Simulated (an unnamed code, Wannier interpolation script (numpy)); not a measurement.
# 1T TiTe2 monolayer: spin Hall conductivity from Wannier functions, part 2 of 2

Wanted: a Wannier model of 1T TiTe2 monolayer with spin–orbit coupling and its spin Hall conductivity.

unnamed code; PBE, plane waves, spinors with spin–orbit coupling; Wannier interpolation.

So far. Step 5 (Topological invariants): The Z₂ index is 0: no edge states are protected by time reversal. But these bands overlap the next ones in energy by 0.52 eV, so the system conducts: the index belongs to the lowest 44 bands, and no quantised response follows. Step 6 (The Wannier set): The run wrote the overlaps, projections and energies for the next step.

## Step 7: Sums over the zone

Level of this step: Wannier interpolation of PBE plane-wave DFT on spinors with spin-orbit coupling, PAW potentials; rigid bands, intrinsic parts (Wannier interpolation script (numpy)).

Now the model is summed over the zone. Several meshes show the convergence; the finer ones use the symmetry of the state to skip equivalent points.

A script picks the subspace from the projections, lowers the spread by a short descent, and takes spin and orbital operators from the orthonormalised projections. Pairs of states closer than 0.02 eV are damped in the spin and orbital sums (the key broadening serves the optics alone). Meshes are rounded to multiples of the Wannier mesh, and the results are averaged over the point group, which imposes its zeros and equalities. The tops of the windows are set anew from the energies on the Wannier mesh. The cell holds 16.4 Å along the normal, vacuum included. Logs give S/cm of that cell; tables and results give the sheet's conductance, and components with a current or field along the normal have no meaning.

berry.in reads:

```
seed = w
model = projections
fermi_energy = 1.14528
temperature = 100
threads = 4
electrons = 16
meshes = 52 52 1  108 108 1  160 160 1
reduce_mesh = true
outer_window = -10.95 11.71
frozen_window = -10.95 4.15
subspace_iterations = 15
spread_steps = 150
start = atomic
broadening = 0.05
bands_file = bands.tsv
path = 0 0 0  0.5 0 -0  0.33333333 0.33333333 -0  0 0 0
check_window = 1.5
```

Run with:

```bash
> python berry.py berry.in
```

The program printed:

```text
Wannier interpolation of Berry-phase quantities

 bands 80, functions 28, k-points 16 (4 4 1), neighbours 8
 states in the outer window: 48 to 50; frozen: 22 to 24
 subspace: Omega_I = 41.8075 A^2 after 15 iterations; least singular value of the projections 3.44e-01; spread descent 150 steps; share on the trial orbitals 0.9841
 total spread 50.3412 A^2
   n      centre (A)                     spread (A^2)
   1   -0.0001   -0.0015    8.2202     4.6065
   2   -0.0003    0.0000    8.2200     4.6038
   3    0.0000    0.0005    8.2201     1.2232
   4   -0.0001    0.0000    8.2200     1.2224
   5   -0.0002    0.0001    8.2201     1.1642
   6    0.0006    0.0000    8.2200     1.1656
[...]
sums are averaged over 24 operations of the point group (12 with time reversal)
 Fermi level of the model for 16 electrons at 100 K: 1.2070 eV (+62 meV from the typed one)

 bands on the path within 1.5 eV of the Fermi level: miss against the run's own, r.m.s. 19.4 meV, largest 77 meV (816 levels)
 model ready after 2 s

 anomalous Hall conductivity at the Fermi level (S/cm)
   mesh            T = 0: yz          zx          xy    |  T: yz          zx          xy       seconds   points summed
   52   52    1          0.0         0.0         0.0  |         0.0         0.0         0.0       0.9      2704
  108  108    1          0.0         0.0         0.0  |         0.0         0.0         0.0       0.5      1200
  160  160    1          0.0         0.0         0.0  |         0.0         0.0         0.0       0.9      2464
 mesh 52 52 1: spin Hall z:xy x:yz y:zx      54.8      -1.4       0.4; orbital     -76.0      51.1    -313.0; Nernst   0.000   0.000   0.000
 mesh 108 108 1: spin Hall z:xy x:yz y:zx      51.9      -1.7       0.4; orbital     -83.5      50.5    -301.5; Nernst   0.000   0.000   0.000
 mesh 160 160 1: spin Hall z:xy x:yz y:zx      49.0      -1.7       0.2; orbital     -81.2      50.5    -304.4; Nernst   0.000   0.000   0.000
 largest part removed by the averaging on the shifted mesh 52 52 1 (noise of model and mesh): ahc 2, shc 10, ohc 12

 at the Fermi level, T = 100 K: states below 16.000, density of states 1.617 /eV a cell
[...]
plasma energies xx yy zz (eV):    2.345    2.345    0.000
[...]
spin Hall conductivity ((hbar/e) S/cm); rows current, columns field
   x        10.8        0.0        0.0
             0.0      -10.8       -1.7
             0.0       -0.2        0.0
   y         0.0      -10.8        1.7
           -10.8        0.0        0.0
             0.2        0.0        0.0
   z         0.0       49.0        0.0
           -49.0        0.0        0.0
             0.0        0.0        0.0
 orbital (atom-centred) Hall conductivity ((hbar/e) S/cm); rows current, columns field
   x      -281.1        0.0        0.0
             0.0      281.1       50.5
             0.0      304.4        0.0
   y         0.0      281.1      -50.5
           281.1        0.0        0.0
          -304.4        0.0        0.0
   z         0.0      -81.2        0.0
            81.2        0.0        0.0
             0.0        0.0        0.0
[...]
done after 5 s
```

Elapsed: 4.9 s, on 4 threads of Arm Neoverse V2, shared host; peak memory 0.12 GiB; 12 s of CPU time.

Counting electrons on the dense mesh moves the Fermi energy by +62 meV from the typed one; the mesh and smearing of the self-consistent run and the miss of the model all enter. All sums of the script use the moved value.

The model follows the run's bands within 1.5 eV of the Fermi energy to 19 meV r.m.s. and 77 meV at worst, inside the 50 and 400 meV that were set as limits.

Wannier model against the run's bands. The electronic bands at the labelled points (eV, zero at the Fermi level of the self-consistent run; # counts the bands kept):

| point | #9 | #10 | #11 | #12 | #13 | #14 | #15 | #16 |
| --- | --- | --- | --- | --- | --- | --- | --- | --- |
| Γ | 0.46 | 0.46 | 0.46 | 0.46 | 0.55 | 0.55 | 0.84 | 0.84 |
| 0.47 of the way | -0.97 | -0.97 | -0.32 | -0.31 | 0.25 | 0.25 | 1.32 | 1.32 |
| M | -1.67 | -1.67 | -0.57 | -0.57 | -0.09 | -0.09 | 1.23 | 1.23 |
| 0.47 of the way | -1.92 | -1.91 | -1.61 | -1.59 | 0.58 | 0.58 | 1.28 | 1.28 |
| K | -1.90 | -1.90 | -1.82 | -1.80 | 1.13 | 1.13 | 1.20 | 1.21 |
| 0.47 of the way | -1.56 | -1.54 | -0.86 | -0.85 | 0.62 | 0.63 | 1.10 | 1.10 |
| Γ | 0.46 | 0.46 | 0.46 | 0.46 | 0.55 | 0.55 | 0.84 | 0.84 |

The same for DFT:

| point | #9 | #10 | #11 | #12 | #13 | #14 | #15 | #16 |
| --- | --- | --- | --- | --- | --- | --- | --- | --- |
| Γ | 0.46 | 0.46 | 0.46 | 0.46 | 0.55 | 0.55 | 0.84 | 0.84 |
| M | -1.67 | -1.67 | -0.57 | -0.57 | -0.09 | -0.09 | 1.23 | 1.23 |
| K | -1.89 | -1.89 | -1.84 | -1.84 | 1.09 | 1.09 | 1.21 | 1.21 |
| Γ | 0.46 | 0.46 | 0.46 | 0.46 | 0.55 | 0.55 | 0.84 | 0.84 |

On the meshes from coarse to fine the spin Hall component z:xy at 100 K reads 0.233, 0.220 and 0.208 (hbar/e) e²/h. The last step changes it by about 6 %, in the same direction as the step before and not much less, so it is still drifting.

T = 100 K, mesh [160, 160, 1]. The spin Hall conductivity, z:xy by shift of the Fermi energy, zero at the neutral filling:

| shift of the Fermi energy (eV) | spin Hall conductivity, z:xy ((hbar/e) e²/h) |
| --- | --- |
| -1.50 | 2.75 |
| -1.40 | 1.73 |
| -1.35 | 1.31 |
| -1.25 | 0.734 |
| -1.20 | 0.67 |
| -1.10 | 0.155 |
| -1.00 | 0.002 |
| -0.95 | -0.059 |
| -0.85 | -0.146 |
| -0.75 | -0.111 |
| -0.70 | -0.034 |
| -0.60 | 0.087 |
| -0.55 | 0.081 |
| -0.45 | 0.142 |
| -0.35 | 0.195 |
| -0.30 | 0.201 |
| -0.20 | 0.27 |
| -0.10 | 0.261 |
| -0.05 | 0.234 |
| 0.00 | 0.208 |
| 0.05 | 0.18 |
| 0.10 | 0.145 |
| 0.20 | 0.054 |
| 0.30 | -0.05 |
| 0.35 | -0.113 |
| 0.45 | 0.099 |
| 0.55 | -0.073 |
| 0.60 | -0.085 |
| 0.70 | -0.12 |
| 0.75 | -0.143 |
| 0.85 | -0.272 |
| 0.95 | -0.358 |
| 1.00 | -0.348 |
| 1.10 | -0.018 |
| 1.20 | -1.20 |
| 1.25 | -2.30 |
| 1.35 | -1.04 |
| 1.40 | -0.477 |
| 1.50 | 0.014 |

## Step 8: Size in conductance quanta

The log gives 49.0 (ħ/e) × S/cm for a cell 16.44 Å high. A sheet's conductance is that value times the height: 49.0 S/cm × 16.44×10⁻⁸ cm = 0.806×10⁻⁵ S. One quantum is e²/h = 3.874×10⁻⁵ S, so the sheet carries 0.208 (ħ/e) × e²/h, whatever the vacuum.

## Step 9: What came out

```yaml
spin_hall_conductivity_z_xy_spin_current_field_at_100_k: 0.208 (hbar/e) e²/h
wannier_functions: 28, miss along the path 19 meV r.m.s. near the Fermi energy
direct_gap_above_the_lowest_44_bands: open
z_index_of_the_sheet: 0
```

The spin Hall conductivity z:xy is 0.208 (hbar/e) e²/h. Within ±1.0 eV this spin Hall component is largest in size, about -0.36, with the Fermi energy shifted by 0.95 eV, and it changes sign in that range; away from zero shift the mesh wasn't checked. The Z₂ index is 0: no edge states are protected by time reversal. But these bands overlap the next ones in energy by 0.52 eV, so the system conducts: the index belongs to the lowest 44 bands, and no quantised response follows. Only the intrinsic part is computed; wherever there are carriers, scattering adds side-jump and skew parts of either sign.

[Logs and program files are shortened in this print: banners, set-up blocks, solver, clock and traceback lines can be left out without a mark of their own.]

[Logs are printed without paths, hosts, clocks, repeated set-up lines and the standing remarks that a program may print on its own settings, such as how far it seeks lower states.]

[Hosts, paths, dates, database ids (printed as entryN), source tags and the programs' standing remarks are cut or masked in the printed files.]

[Where a cell is said to come from a database of computed structures, the database is the Materials Project.]

[Lattice constants of own cells that a recipe calls measured were typed without a cited source.]
